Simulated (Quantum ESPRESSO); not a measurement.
# KScS2 (invented, CuAu-ordered zincblende type): deformation potentials from strained cells, part 2 of 3

Aim: how do the band edges of KScS2 (invented, CuAu-ordered zincblende type) move and split under small strains? The cell was relaxed beforehand at this level; its volume lies 14.7 % under that of the starting entry.

Quantum ESPRESSO 7.5; DFT PBE, scalar-relativistic, plane waves, GBRV ultrasoft pseudopotentials.

So far. Step 2 (Ground state): At this level the gap is 2.63 eV on the k-mesh of the self-consistent run, which can miss the band edges. Step 3 (Effective masses): The refined gap is 2.633 eV, within a few meV of the value on the ground-state mesh.

## (8) Ground state of the strained cell: along x, +1 %

A stretch along x gives the potentials and stresses for that axis.

The cell differs from the one that the last finished run ended in (a 4.092 → 4.175 Å, b 4.092 → 4.134 Å, c 7.157 → 7.229 Å).

Contents of relax.in:

```
 &control
    calculation='relax',
    prefix='x',
    outdir='./tmp',
    pseudo_dir='./pseudo',
    tprnfor=.true.,
    tstress=.true.,
    forc_conv_thr=1.5d-04,
    etot_conv_thr=1.0d-06,
    nstep=40,
 /
 &system
    ibrav=0,
    nat=4,
    ntyp=3,
    ecutwfc=40.0,
    ecutrho=240.0,
    occupations='fixed',
    nbnd=18,
 /
 &electrons
    conv_thr=1.0d-10,
    mixing_beta=0.7,
    electron_maxstep=100,
 /
 &ions
 /
ATOMIC_SPECIES
 K      39.0983  K.upf
 Sc     44.9559  Sc.upf
 S      32.0600  S.upf
CELL_PARAMETERS angstrom
     4.175012092    0.000000000    0.000000000
     0.000000000    4.133675339    0.000000000
     0.000000000    0.000000000    7.229080863
ATOMIC_POSITIONS crystal
 K      0.000000000   0.000000000   0.000000000
 Sc     0.500000000   0.500000000   0.500000000
 S      0.000000000   0.500000000   0.313991545
 S      0.500000000   0.000000000   0.686008455
K_POINTS automatic
 4 4 2 0 0 0
```

On the command line:

```
$ OMP_NUM_THREADS=1 mpirun -n 4 pw.x -nk 4 -in relax.in > relax.out
```

Output:

```text
[banner, memory and clock lines left out]
Program PWSCF v.7.5

     Message from routine setup:
     using ibrav=0 with symmetry is DISCOURAGED, use correct ibrav instead

     G-vector sticks info

     bravais-lattice index     =            0
     lattice parameter (alat)  =       7.8896  a.u.
     unit-cell volume          =     841.9257 (a.u.)^3
     number of atoms/cell      =            4
     number of atomic types    =            3
     number of electrons       =        32.00
[...]
bfgs converged in  10 scf cycles and   9 bfgs steps
     (criteria: energy <  1.0E-06 Ry, force <  1.5E-04 Ry/Bohr)

     End of BFGS Geometry Optimization

     Final energy             =    -199.9657363418 Ry

     File ./tmp/x.bfgs deleted, as requested
Begin final coordinates

ATOMIC_POSITIONS (crystal)
[...]
S                0.0000000000        0.5000000000        0.3156761536
S                0.5000000000        0.0000000000        0.6857434630
End final coordinates

     XML data file, charge density, pseudopotentials, collected wavefunctions
[key lines of the parts left out:]
!    total energy              =    -199.96573634 Ry
convergence has been achieved in   8 iterations
```

Wall time 91 s (4 MPI ranks of Arm Neoverse V2, shared host); peak memory 0.15 GiB.

The steps of the relaxation:

| step | energy less that of the first step (eV) | largest force (eV/Å) |
| --- | --- | --- |
| 1 | 0.0000 | 0.1198 |
| 2 | -0.0005 | 0.0909 |
| 3 | -0.0008 | 0.0606 |
| 4 | -0.0010 | 0.0180 |
| 5 | -0.0011 | 0.0185 |
| 6 | -0.0011 | 0.0157 |
| 7 | -0.0011 | 0.0061 |
| 8 | -0.0011 | 0.0041 |
| 9 | -0.0011 | 0.0041 |
| 10 | -0.0011 | 0.0031 |

The atoms that moved most (Å):

| atom | dx | dy | dz | length |
| --- | --- | --- | --- | --- |
| S3 | 0.000 | 0.000 | 0.012 | 0.012 |
| Sc2 | 0.000 | 0.000 | -0.006 | 0.006 |

Final coordinates:

```xyz
4
Lattice="4.1750 0.0000 0.0000 0.0000 4.1337 0.0000 0.0000 0.0000 7.2291" Properties=species:S:1:pos:R:3 pbc="T T T"
K     0.0000    0.0000   -0.0045
Sc    2.0875    2.0668    3.6087
S     0.0000    2.0668    2.2820
S     2.0875    0.0000    4.9573
```

The relaxation ends 0.3 meV an atom lower, with a largest force of 0.0031 eV/Å.

## (9) Strained cell: along x, +1 %

Contents of bands.in:

```
 &control
  verbosity = 'high'
    calculation='bands',
    prefix='x',
    outdir='./tmp',
    pseudo_dir='./pseudo',
 /
 &system
  nbnd = 24
    ibrav=0,
    nat=4,
    ntyp=3,
    ecutwfc=40.0,
    ecutrho=240.0,
    occupations='fixed',
 /
 &electrons
  diago_full_acc = .true.
  diago_thr_init = 1.0d-9
    conv_thr=1.0d-10,
    mixing_beta=0.7,
    electron_maxstep=100,
 /
 ATOMIC_SPECIES
 K      39.0983  K.upf
 Sc     44.9559  Sc.upf
 S      32.0600  S.upf
CELL_PARAMETERS angstrom
     4.175012092    0.000000000    0.000000000
     0.000000000    4.133675339    0.000000000
     0.000000000    0.000000000    7.229080863
ATOMIC_POSITIONS crystal
 K      0.000000000   0.000000000  -0.000617174
 Sc     0.500000000   0.500000000   0.499197557
 S      0.000000000   0.500000000   0.315676154
 S      0.500000000   0.000000000   0.685743463
K_POINTS crystal
 3
   0.500000000  0.500000000  0.500000000 1
   0.000000000  0.000000000  0.500000000 1
   0.000000000  0.000000000  0.000000000 1
```

On the command line:

```
$ OMP_NUM_THREADS=1 mpirun -n 4 pw.x -nk 4 -in bands.in > bands.out
```

Output:

```text
[banner, memory and clock lines left out]
Program PWSCF v.7.5

     Atomic positions and unit cell read from directory:
     ./tmp/x.save/

     Message from routine setup:
     using ibrav=0 with symmetry is DISCOURAGED, use correct ibrav instead

     Message from routine divide_et_impera:
     suboptimal parallelization: some nodes have no k-points

     G-vector sticks info

     bravais-lattice index     =            0
     lattice parameter (alat)  =       7.8896  a.u.
     unit-cell volume          =     841.9257 (a.u.)^3
     number of atoms/cell      =            4
[...]
k = 0.5000 0.5050 0.2888 (  3592 PWs)   bands (ev):

   -45.7228 -26.1449 -24.4146 -24.3354 -24.3290  -9.8219  -9.8151  -9.5773
    -7.4155  -7.3955   0.6472   1.1827   1.3343   2.1273   2.1619   2.3449
     5.3943   5.4049   6.1430   6.2046   6.9933   8.8888   9.1607   9.1905

          k = 0.0000 0.0000 0.2888 (  3588 PWs)   bands (ev):

[...]
k = 0.0000 0.0000 0.0000 (  3615 PWs)   bands (ev):

[...]
-7.9916  -7.3861   0.8447   1.4552   1.4747   1.5894   2.7342   2.8045
     5.9820   6.1297   6.1599   6.7006   7.8707   7.8741   8.7960   8.9458

     XML data file, pseudopotentials, collected wavefunctions
```

It took 2.5 s on 4 MPI ranks; peak memory 0.15 GiB.

From the highest filled level of the list; bands 1 to 16 are filled. Levels at the listed points:

| k1 | k2 | k3 | band 14 (eV) | band 15 (eV) | band 16 (eV) | band 17 (eV) | band 18 (eV) | band 19 (eV) |
| --- | --- | --- | --- | --- | --- | --- | --- | --- |
| 0.5 | 0.5 | 0.5 | -0.6772 | -0.6426 | -0.4596 | 2.59 | 2.6 | 3.338 |
| 0 | 0 | 0.5 | -1.323 | -0.0877 | -0.0172 | 3.07 | 3.327 | 3.645 |
| 0 | 0 | 0 | -1.215 | -0.0703 | 0 | 3.177 | 3.325 | 3.355 |

## (10) Ground state of the strained cell: along x, -1 %

The same strain reversed: the difference of the two runs gives the linear term.

The cell differs from the one that the last finished run ended in (a 4.175 → 4.092 Å).

relax.in, as its differences from that of step 8:

```diff
@@ -32,3 +32,3 @@
 CELL_PARAMETERS angstrom
-     4.175012092    0.000000000    0.000000000
+     4.092338586    0.000000000    0.000000000
      0.000000000    4.133675339    0.000000000
```

On the command line:

```
$ OMP_NUM_THREADS=1 mpirun -n 4 pw.x -nk 4 -in relax.in > relax.out
```

Output:

```text
[banner, memory and clock lines left out]
Program PWSCF v.7.5

     Message from routine setup:
     using ibrav=0 with symmetry is DISCOURAGED, use correct ibrav instead

     G-vector sticks info

     bravais-lattice index     =            0
     lattice parameter (alat)  =       7.7334  a.u.
     unit-cell volume          =     825.2539 (a.u.)^3
     number of atoms/cell      =            4
     number of atomic types    =            3
     number of electrons       =        32.00
[...]
bfgs converged in  10 scf cycles and   9 bfgs steps
     (criteria: energy <  1.0E-06 Ry, force <  1.5E-04 Ry/Bohr)

     End of BFGS Geometry Optimization

     Final energy             =    -199.9656232078 Ry

     File ./tmp/x.bfgs deleted, as requested
Begin final coordinates

ATOMIC_POSITIONS (crystal)
[...]
S                0.0000000000        0.5000000000        0.3122126517
S                0.5000000000        0.0000000000        0.6863458102
End final coordinates

     XML data file, charge density, pseudopotentials, collected wavefunctions
[key lines of the parts left out:]
!    total energy              =    -199.96562321 Ry
convergence has been achieved in   8 iterations
```

Run time: 86 s. Hardware: 4 MPI ranks; peak memory 0.15 GiB; 5.7 min of CPU time.

The steps of the relaxation:

| step | energy less that of the first step (eV) | largest force (eV/Å) |
| --- | --- | --- |
| 1 | 0.0000 | 0.1361 |
| 2 | -0.0006 | 0.1002 |
| 3 | -0.0010 | 0.0630 |
| 4 | -0.0012 | 0.0208 |
| 5 | -0.0012 | 0.0205 |
| 6 | -0.0013 | 0.0138 |
| 7 | -0.0013 | 0.0049 |
| 8 | -0.0013 | 0.0043 |
| 9 | -0.0013 | 0.0039 |
| 10 | -0.0013 | 0.0028 |

The atoms that moved most (Å):

| atom | dx | dy | dz | length |
| --- | --- | --- | --- | --- |
| S3 | 0.000 | 0.000 | -0.013 | 0.013 |
| Sc2 | 0.000 | 0.000 | 0.006 | 0.006 |

Final coordinates:

```xyz
4
Lattice="4.0923 0.0000 0.0000 0.0000 4.1337 0.0000 0.0000 0.0000 7.2291" Properties=species:S:1:pos:R:3 pbc="T T T"
K     0.0000    0.0000    0.0045
Sc    2.0462    2.0668    3.6205
S     0.0000    2.0668    2.2570
S     2.0462    0.0000    4.9616
```

The relaxation ends 0.3 meV an atom lower, with a largest force of 0.0028 eV/Å.

## (11) Strained cell: along x, -1 %

bands.in, as its differences from that of step 9:

```diff
@@ -28,3 +28,3 @@
 CELL_PARAMETERS angstrom
-     4.175012092    0.000000000    0.000000000
+     4.092338586    0.000000000    0.000000000
      0.000000000    4.133675339    0.000000000
@@ -32,6 +32,6 @@
 ATOMIC_POSITIONS crystal
- K      0.000000000   0.000000000  -0.000617174
- Sc     0.500000000   0.500000000   0.499197557
- S      0.000000000   0.500000000   0.315676154
- S      0.500000000   0.000000000   0.685743463
+ K      0.000000000   0.000000000   0.000618913
+ Sc     0.500000000   0.500000000   0.500822625
+ S      0.000000000   0.500000000   0.312212652
+ S      0.500000000   0.000000000   0.686345810
 K_POINTS crystal
```

On the command line:

```
$ OMP_NUM_THREADS=1 mpirun -n 4 pw.x -nk 4 -in bands.in > bands.out
```

Output:

```text
[banner, memory and clock lines left out]
Program PWSCF v.7.5

     Atomic positions and unit cell read from directory:
     ./tmp/x.save/

     Message from routine setup:
     using ibrav=0 with symmetry is DISCOURAGED, use correct ibrav instead

     Message from routine divide_et_impera:
     suboptimal parallelization: some nodes have no k-points

     G-vector sticks info

     bravais-lattice index     =            0
     lattice parameter (alat)  =       7.7334  a.u.
     unit-cell volume          =     825.2539 (a.u.)^3
     number of atoms/cell      =            4
[...]
k = 0.5000 0.4950 0.2830 (  3504 PWs)   bands (ev):

   -45.5185 -25.9573 -24.2089 -24.1412 -24.1345  -9.6525  -9.6446  -9.3954
    -7.2693  -7.2511   0.7872   1.3002   1.4782   2.2569   2.2916   2.4450
     5.5585   5.5690   6.3708   6.4132   7.1596   9.0465   9.3612   9.3928

          k = 0.0000 0.0000 0.2830 (  3532 PWs)   bands (ev):

[...]
k = 0.0000 0.0000 0.0000 (  3523 PWs)   bands (ev):

[...]
-7.8737  -7.2391   0.9410   1.6098   1.6347   1.7159   2.8941   2.9652
     6.1808   6.3145   6.3345   6.8072   8.0803   8.0819   9.0260   9.0902

     XML data file, pseudopotentials, collected wavefunctions
```

It took 2.5 s on 4 MPI ranks; peak memory 0.15 GiB.

From the highest filled level of the list; bands 1 to 16 are filled. Levels at the listed points:

| k1 | k2 | k3 | band 14 (eV) | band 15 (eV) | band 16 (eV) | band 17 (eV) | band 18 (eV) | band 19 (eV) |
| --- | --- | --- | --- | --- | --- | --- | --- | --- |
| 0.5 | 0.5 | 0.5 | -0.7083 | -0.6736 | -0.5202 | 2.593 | 2.604 | 3.406 |
| 0 | 0 | 0.5 | -1.322 | -0.0915 | -0.02 | 3.078 | 3.371 | 3.617 |
| 0 | 0 | 0 | -1.249 | -0.0711 | 0 | 3.216 | 3.349 | 3.369 |

## (12) Ground state of the strained cell: along z, +1 %

A stretch along z gives the potentials and stresses for that axis.

The cell differs from the one that the last finished run ended in (a 4.092 → 4.134 Å, c 7.229 → 7.301 Å).

relax.in, as its differences from that of step 10:

```diff
@@ -32,5 +32,5 @@
 CELL_PARAMETERS angstrom
-     4.092338586    0.000000000    0.000000000
+     4.133675339    0.000000000    0.000000000
      0.000000000    4.133675339    0.000000000
-     0.000000000    0.000000000    7.229080863
+     0.000000000    0.000000000    7.301371672
 ATOMIC_POSITIONS crystal
```

On the command line:

```
$ OMP_NUM_THREADS=1 mpirun -n 4 pw.x -nk 4 -in relax.in > relax.out
```

Output:

```text
[banner, memory and clock lines left out]
Program PWSCF v.7.5

     Message from routine setup:
     using ibrav=0 with symmetry is DISCOURAGED, use correct ibrav instead

     G-vector sticks info

     bravais-lattice index     =            0
     lattice parameter (alat)  =       7.8115  a.u.
     unit-cell volume          =     841.9257 (a.u.)^3
     number of atoms/cell      =            4
     number of atomic types    =            3
     number of electrons       =        32.00
[...]
bfgs converged in   6 scf cycles and   5 bfgs steps
     (criteria: energy <  1.0E-06 Ry, force <  1.5E-04 Ry/Bohr)

     End of BFGS Geometry Optimization

     Final energy             =    -199.9659575510 Ry

     File ./tmp/x.bfgs deleted, as requested
Begin final coordinates

ATOMIC_POSITIONS (crystal)
[...]
S                0.0000000000        0.5000000000        0.3145773421
S                0.5000000000        0.0000000000        0.6854226579
End final coordinates

     XML data file, charge density, pseudopotentials, collected wavefunctions
[key lines of the parts left out:]
!    total energy              =    -199.96595755 Ry
convergence has been achieved in   3 iterations
```

Elapsed: 38 s, on 4 MPI ranks; peak memory 0.15 GiB; 2.5 min of CPU time.

## (13) Strained cell: along z, +1 %

bands.in, as its differences from that of step 11:

```diff
@@ -28,10 +28,10 @@
 CELL_PARAMETERS angstrom
-     4.092338586    0.000000000    0.000000000
+     4.133675339    0.000000000    0.000000000
      0.000000000    4.133675339    0.000000000
-     0.000000000    0.000000000    7.229080863
+     0.000000000    0.000000000    7.301371672
 ATOMIC_POSITIONS crystal
- K      0.000000000   0.000000000   0.000618913
- Sc     0.500000000   0.500000000   0.500822625
- S      0.000000000   0.500000000   0.312212652
- S      0.500000000   0.000000000   0.686345810
+ K      0.000000000   0.000000000   0.000000000
+ Sc     0.500000000   0.500000000   0.500000000
+ S      0.000000000   0.500000000   0.314577342
+ S      0.500000000   0.000000000   0.685422658
 K_POINTS crystal
```

On the command line:

```
$ OMP_NUM_THREADS=1 mpirun -n 4 pw.x -nk 4 -in bands.in > bands.out
```

Output:

```text
[banner, memory and clock lines left out]
Program PWSCF v.7.5

     Atomic positions and unit cell read from directory:
     ./tmp/x.save/

     Message from routine setup:
     using ibrav=0 with symmetry is DISCOURAGED, use correct ibrav instead

     Message from routine divide_et_impera:
     suboptimal parallelization: some nodes have no k-points

     G-vector sticks info

     bravais-lattice index     =            0
     lattice parameter (alat)  =       7.8115  a.u.
     unit-cell volume          =     841.9257 (a.u.)^3
     number of atoms/cell      =            4
[...]
k = 0.5000 0.5000 0.2831 (  3584 PWs)   bands (ev):

   -45.7053 -26.1817 -24.3922 -24.3175 -24.3175  -9.8543  -9.8543  -9.6081
    -7.3950  -7.3950   0.6640   1.1925   1.3560   2.1407   2.1407   2.3352
     5.4210   5.4210   6.2102   6.2294   6.9781   8.8230   9.1778   9.1778

          k = 0.0000 0.0000 0.2831 (  3588 PWs)   bands (ev):

[...]
k = 0.0000 0.0000 0.0000 (  3595 PWs)   bands (ev):

[...]
-7.9817  -7.3857   0.8348   1.4941   1.4941   1.5889   2.8007   2.8007
     6.0056   6.1127   6.1632   6.6811   7.8891   7.8891   8.8026   8.9121

     XML data file, pseudopotentials, collected wavefunctions
```

Run time: 2.3 s. Hardware: 4 MPI ranks; peak memory 0.15 GiB; 8.8 s of CPU time.

From the highest filled level of the list; bands 1 to 16 are filled. Levels at the listed points:

| k1 | k2 | k3 | band 14 (eV) | band 15 (eV) | band 16 (eV) | band 17 (eV) | band 18 (eV) | band 19 (eV) |
| --- | --- | --- | --- | --- | --- | --- | --- | --- |
| 0.5 | 0.5 | 0.5 | -0.66 | -0.66 | -0.4655 | 2.62 | 2.62 | 3.409 |
| 0 | 0 | 0.5 | -1.3 | -0.0176 | -0.0176 | 3.089 | 3.364 | 3.593 |
| 0 | 0 | 0 | -1.212 | 0 | 0 | 3.205 | 3.312 | 3.362 |

## (14) Ground state of the strained cell: along z, -1 %

The opposite sign, so that central differences cancel the even orders.

The cell differs from the one that the last finished run ended in (c 7.301 → 7.157 Å).

relax.in, as its differences from that of step 12:

```diff
@@ -34,3 +34,3 @@
      0.000000000    4.133675339    0.000000000
-     0.000000000    0.000000000    7.301371672
+     0.000000000    0.000000000    7.156790054
 ATOMIC_POSITIONS crystal
```

On the command line:

```
$ OMP_NUM_THREADS=1 mpirun -n 4 pw.x -nk 4 -in relax.in > relax.out
```

Output:

```text
[banner, memory and clock lines left out]
Program PWSCF v.7.5

     Message from routine setup:
     using ibrav=0 with symmetry is DISCOURAGED, use correct ibrav instead

     G-vector sticks info

     bravais-lattice index     =            0
     lattice parameter (alat)  =       7.8115  a.u.
     unit-cell volume          =     825.2539 (a.u.)^3
     number of atoms/cell      =            4
     number of atomic types    =            3
     number of electrons       =        32.00
[...]
bfgs converged in   6 scf cycles and   5 bfgs steps
     (criteria: energy <  1.0E-06 Ry, force <  1.5E-04 Ry/Bohr)

     End of BFGS Geometry Optimization

     Final energy             =    -199.9653783444 Ry

     File ./tmp/x.bfgs deleted, as requested
Begin final coordinates

ATOMIC_POSITIONS (crystal)
[...]
S                0.0000000000        0.5000000000        0.3133456515
S                0.5000000000        0.0000000000        0.6866543485
End final coordinates

     XML data file, charge density, pseudopotentials, collected wavefunctions
[key lines of the parts left out:]
!    total energy              =    -199.96537834 Ry
convergence has been achieved in   2 iterations
```

The job ended after 37 s (4 MPI ranks; peak memory 0.15 GiB).

[end of part 2 of 3]

[Launcher and loader lines and one remark on files are left out of these logs.]

[Logs are printed without paths, hosts, clocks, repeated set-up lines and the standing remarks that a program may print on its own settings, such as how far it seeks lower states.]

[Hosts, paths, dates, database ids (printed as entryN), source tags and the programs' standing remarks are cut or masked in the printed files.]
